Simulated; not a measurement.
Entries from a set of simulations; values are calculated unless marked as measured.

```json
{"subject": "How Nb(110) screens a field", "lattice_ang": [[2.3335, -1.65, 0.0], [2.3335, 1.65, 0.0], [0.0, 0.0, 32.0007]], "atoms": [["Nb", 0.0, 0.0, 0.2812], ["Nb", 0.5, 0.5, 0.3542], ["Nb", 0.0, 0.0, 0.4271], ["Nb", 0.5, 0.5, 0.5], ["Nb", 0.0, 0.0, 0.5729], ["Nb", 0.5, 0.5, 0.6458], ["Nb", 0.0, 0.0, 0.7188]], "method": "plane-wave DFT, LDA, built-in PAW (and 2 further levels or steps)", "program": "unnamed code", "settings_of_one_run": "cutoff 420 eV, 18×18×1 k-mesh, Fermi-Dirac occupations, smearing width 0.1 eV, metal Nb, face 110, 7 layers, PAW set soft 2", "cost": "10 runs, 18 min in all on 2 threads of AMD EPYC 7R43, shared host (the runs of this entry)", "notes": "The program’s warnings: xc potential rough in thin density. The atoms are held at bulk positions with the tabulated experimental lattice constant.", "results": {"work_function": "4.79 eV", "image_plane_upper_face": "2.13 Å", "induced_electrons_on_the_upper_face_over_eps_0e": "-1.00", "equivalent_conductor_thickness_p_eps_0ae": "18.3 Å", "inner_field_over_outer_field": "-3.2e-4"}}
```

[Logs are printed without paths, hosts, clocks, repeated set-up lines and the standing remarks that a program may print on its own settings, such as how far it seeks lower states.]

[Hosts, paths, dates, database ids (printed as entryN), source tags and the programs' standing remarks are cut or masked in the printed files.]

[Maps of the electrostatic potential energy from the program leave out the sawtooth potential of an applied field or a dipole correction, so their vacuum need not be flat; planar profiles and work functions include it.]
